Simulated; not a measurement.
# Simulated STM of W(100)-(2x1)-Te, hollow site, part 3 of 3

What would an STM show on W(100)-(2x1)-Te, hollow site at several biases?

Plane-wave DFT, PBE-D3(BJ), built-in PAW (the session's first sound run).

So far, work function, upper face (eV): step 2 (relaxation) 4.21.

### 3. Band densities for the images (continued)

Level of this step: plane-wave DFT, PBE-D3(BJ), built-in PAW; Tersoff-Hamann images.

Band density in the ca plane at fractional y = 0.500, with atoms of W and Te within 0.2 Å of it.

Ten steps, logarithmic in the rise over the least value, from '0' (0.000 Å⁻³) to '9' (0.071 Å⁻³), each cell a mean:
```
99987655666666655677776543221100000000000000
88888777776677766777766543211000000000000000
77778999986677998877655443211000000000000000
66677899976667999976554443210000000000000000
66677899976667999976554443210000000000000000
77778999986677998877655443211000000000000000
88887777776677766777766543211000000000000000
99987655666666655677776553221100000000000000
99986545566676665567776654332210000000000000
89887766666677766667766665554321000000000000
77778888987778888877666655665431000000000000
66777999986678999987556655676532100000000000
66666899976678999987546656677542100000000000
66777999986678999987556655676532100000000000
78888888877778888877666655665431000000000000
89887766666677766667766655554321000000000000
99986545566676665567776654332210000000000000
```
Columns run along c (16.0 Å, from fractional 0.30 to 0.93 of the cell), rows up along a (6.3 Å). Atoms in or near the plane, at fractional coordinates: W at (0.40, 0.25), W at (0.40, 0.75), W at (0.52, 0.25), W at (0.52, 0.75), Te at (0.65, 0.25).

Band density in the ca plane at fractional y = 0.500, with atoms of W and Te within 0.2 Å of it.

Ten steps, logarithmic in the rise over the least value, from '0' (0.00 Å⁻³) to '9' (0.16 Å⁻³), each cell a mean:
```
78877655666676666677776543221100000000000000
77777776777777777887776543210000000000000000
66778998987678999987765432110000000000000000
66677899976677999977665432110000000000000000
66677899976677999977665432110000000000000000
67778998987678998987765432110000000000000000
77777776777777766887776543210000000000000000
78877655666676666677776543221100000000000000
88876555666677666666776654332210000000000000
78877766776677766776666665554321000000000000
67778888887678888887656765676431000000000000
66778999986678999987556655677532100000000000
56677899976679999987556656687642100000000000
66778999986678999987556655677532100000000000
67778887887678888887656765676431000000000000
78877766676677766676666665554321000000000000
88876555666677666666776654332210000000000000
```
Columns run along c (16.0 Å, from fractional 0.30 to 0.93 of the cell), rows up along a (6.3 Å). Atoms in or near the plane, at fractional coordinates: W at (0.40, 0.25), W at (0.40, 0.75), W at (0.52, 0.25), W at (0.52, 0.75), Te at (0.65, 0.25).

By hand: a state at energy E under a flat barrier decays with κ = 0.512 √(barrier in eV) Å⁻¹. For the window at +0.2 V the mean barrier is 4.20 − (+0.10) = 4.10 eV, so κ = 1.04 Å⁻¹ for states at the zone centre; the fit gives 1.13 Å⁻¹. It is larger, as for states with momentum along the surface, which decay faster.

Over the biases and setpoints the corrugation runs from 0.83 to 1.3 Å.

### 4. The same run with other settings

A run with a changed input: it repeats the earlier run that gave the images with kpoints.mp_grid.grid from [10, 20, 1] to [3, 5, 1]; its output block differs too.

File input.yaml:

```yaml
crystal:
  lattice:
    - [6.32, 0.0, 0.0]
    - [0.0, 3.16, 0.0]
    - [0.0, 0.0, 25.4097846779]
  atoms:
    - { symbol: W, position: [0.0, 0.0, 0.3345168055] }
    - { symbol: W, position: [0.5, 0.0, 0.3345168055] }
    - { symbol: W, position: [0.25, 0.5, 0.3966975765] }
    - { symbol: W, position: [0.75, 0.5, 0.3966975765] }
    - { symbol: W, position: [-0.0023706649, 0.0, 0.4583825387] }
    - { symbol: W, position: [0.5023706649, 0.0, 0.4583825387] }
    - { symbol: W, position: [0.25, 0.5, 0.5194127179] }
    - { symbol: W, position: [0.75, 0.5, 0.5229010575] }
    - { symbol: W, position: [0.0127647464, 0.0, 0.5801696308] }
    - { symbol: W, position: [0.4872352536, 0.0, 0.5801696308] }
    - { symbol: Te, position: [0.25, 0.5, 0.6547543287] }
kpoints:
  mp_grid: { grid: [3, 5, 1] }
hamiltonian:
  xc: pbe
  dispersion: d3bj
scf:
  occupations: { method: fermi_dirac, width: 0.05 }
  convergence: { dr2_threshold: 1.0e-09 }
  n_extra_bands: 23
efield:
  axis: 3
  dipole_correction: true
  ramp_position: 0.97
  ramp_width: 0.06
output:
  band_densities: [{ e_range: [-0.7, 0] }, { e_range: [0, 0.7] }]
  write_potential: true
  write_density: true
  volumetric_format: npy
```

Command:

```console
dft run input.yaml --threads 4 --pin off --max-ram 6144MiB --backend cpu --events-out ev --progress --plain --runs-dir out
```

Numbers of over 12 decimals in the logs are rounded to 6 here.

Output:

```text
[...]
Crystal: 11 atoms, lattice volume = 507.464 Å³
Basis set: ecut = 420 eV, 9939 PW (Γ)
Bands: 101, of which v1, the nominal top of the filled ones, is band 78 counted from 1 (77 counted from 0)
Symmetry: 4 space group operations
[...]
k-points: 6 of 15
[...]
SCF iter   1: F=—  HF=-110825.806984 eV  |F-HF|=—  |Δ(HF+E_count)|=         —  Δρ=5.82e-3  dr2=3.49e-1  ethr=1.77e-3  p=0.030 e·Å  D=1.07e-2 V/Å  ΔV_dip=-0.27 eV  dr2_dipole=9.29e-5  V_vac-E_F(+/−)=4.01/4.28 eV  ⟨swp⟩=9.7  Hψ=2826  notcnv=0  defer=21
[...]
SCF iter  13: F=-110825.757004 eV  HF=-110825.757004 eV  |F-HF|=3.93e-10  |Δ(HF+E_count)|=   1.67e-9  Δρ=2.23e-7  dr2=6.47e-10  ethr=1.00e-12  p=0.002 e·Å  D=8.53e-4 V/Å  ΔV_dip=-0.02 eV  dr2_dipole=2.09e-12  V_vac-E_F(+/−)=4.26/4.29 eV  ⟨swp⟩=13.7  Hψ=2169  notcnv=0
SCF 1 converged in 13 iterations: F = -110825.757004 eV  dr2 = 6.47e-10
[...]
SCF converged after 13 iterations
Free energy (F): -110825.757004 eV
[...]
Internal energy: -110825.659181 eV  (E = F + TS)
E sigma→0 (E₀):  -110825.708092 eV
Entropy (-TS):   -0.097823 eV (-8.893 meV/atom)
Fermi energy:    5.049843 eV
Dipole field:    D = 0.000852 V/Å  (p = 0.002388 e·Å, saw-weighted, corrected)
Work function:   Φ+ = 4.2642 eV   Φ− = 4.2859 eV
[...]
--- Band table (eV; the first three rows and the last of 6) ---
  k-point 0: bands = [... 74 lower, 4.6717, 4.7038, 4.7440, 4.8096, 5.0601, 5.0946, 5.1081, 5.2450, ... 19 higher]
  k-point 1: bands = [... 74 lower, 4.2898, 4.3987, 4.4691, 4.9328, 5.2210, 5.3702, 5.4983, 5.7978, ... 19 higher]
  k-point 2: bands = [... 74 lower, 4.5297, 4.5503, 5.1838, 5.6247, 5.7302, 5.9752, 6.1582, 6.2124, ... 19 higher]
  k-point 5: bands = [... 74 lower, 4.1868, 4.6064, 4.9800, 5.0446, 5.2813, 5.3094, 5.8114, 5.9645, ... 19 higher]
--- Band densities, each state counted as filled ---
  window                                       electrons  max residual (eV)  cut levels
  e_range: [-0.7, 0]                            7.066667             2.0e-6           0
  e_range: [0, 0.7]                             5.600000             1.1e-4           0
```

Elapsed: 10 s, on 4 threads of Intel Xeon 6975P-C (Granite Rapids), shared host; peak memory 1.4 GiB; 38 s of CPU time.

```tsv
quantity	this run	earlier run	difference
work function, upper face (eV)	4.264	4.203	0.061
work function, lower face (eV)	4.286	4.259	0.027
dipole along the normal (e·Å)	0.002388	0.006187	-0.0038
decay constant at -0.7 V (Å⁻¹)	1.170	1.174	-0.0040
decay constant at +0.7 V (Å⁻¹)	1.120	1.122	-0.0023
corrugation at +0.7 V, setpoint from 2.5 Å (Å)	0.9983	1.162	-0.16
```

What moves beyond 0.01 in its unit (for the dipole 0.5 % and 5e-5 e·Å, for corrugations under 0.1 Å a tenth of their size): dipole along the normal (-0.0038 e·Å), corrugation at +0.7 V, setpoint from 2.5 Å (-0.163 Å), work function, upper face (+0.0612 eV) and work function, lower face (+0.0268 eV).

The change shows in the results, which are not taken further.

### 5. The same run with other settings

An input spoilt on purpose, to show how the run answers: it repeats the earlier run that gave the images with efield.axis from 3 to 0, and scf.max_iter set to 50; its output block differs too.

input.yaml, as its differences from that of step 4:

```diff
@@ -18,3 +18,3 @@
 kpoints:
-  mp_grid: { grid: [3, 5, 1] }
+  mp_grid: { grid: [10, 20, 1] }
 hamiltonian:
@@ -26,4 +26,5 @@
   n_extra_bands: 23
+  max_iter: 50
 efield:
-  axis: 3
+  axis: 0
   dipole_correction: true
```

Output:

```text
Error: invalid value for `efield.axis`: must be in [1, 3]; got 0
```

Run time: 0.03 s. Hardware: 4 threads; peak memory 0.041 GiB.

The input was rejected at the start.

The program's message: “Error: invalid value for `efield.axis`: must be in [1, 3]; got 0”

The fault put into the input: an axis of 0, outside the range 1 to 3.

### 6. Outcome

- work function: 4.20 eV
- filled states, sample bias -0.2 V, setpoint the mean density at 2.5 Å: corrugation 1.3 Å, highest over Te
- filled states, sample bias -0.2 V, setpoint the mean density at 4 Å: corrugation 1.1 Å, highest over Te
- filled states, sample bias -0.7 V, setpoint the mean density at 4 Å: corrugation 1.2 Å, highest over Te
- filled states, sample bias -1.5 V, setpoint the mean density at 4 Å: corrugation 1.3 Å, highest over Te
- empty states, sample bias +0.2 V, setpoint the mean density at 2.5 Å: corrugation 1.2 Å, highest 1.6 Å off the nearest upper atom (Te)
- empty states, sample bias +0.2 V, setpoint the mean density at 4 Å: corrugation 0.83 Å, highest 1.6 Å off the nearest upper atom (Te)
- empty states, sample bias +0.7 V, setpoint the mean density at 2.5 Å: corrugation 1.2 Å, highest over Te
- empty states, sample bias +0.7 V, setpoint the mean density at 4 Å: corrugation 0.84 Å, highest 1.6 Å off the nearest upper atom (Te)
- empty states, sample bias +1.5 V, setpoint the mean density at 4 Å: corrugation 1.1 Å, highest 1.1 Å off the nearest upper atom (Te)

What this shows: The bright spots lie over Te in the filled states and over a site between the upper atoms or, by bias and height, over Te or, by bias and height, over a point to the side of Te in the empty states, with corrugations from 0.83 to 1.3 Å. Between 3 and 5 Å the density falls as exp(−2κz) with κ from 1.06 to 1.22 Å⁻¹, so the current drops by a factor of 8.3 to 11 per ångström. The Tersoff-Hamann model takes an s-wave tip and leaves out forces between tip and sample. Images nearer than 3 Å are at the edge of what it can describe. The in-plane cell was held at the value typed in, not relaxed. Spin-orbit coupling is left out, which matters for the bands of elements this heavy.

[Logs are printed without paths, hosts, clocks, repeated set-up lines and the standing remarks that a program may print on its own settings, such as how far it seeks lower states.]

[Hosts, paths, dates, database ids (printed as entryN), source tags and the programs' standing remarks are cut or masked in the printed files.]
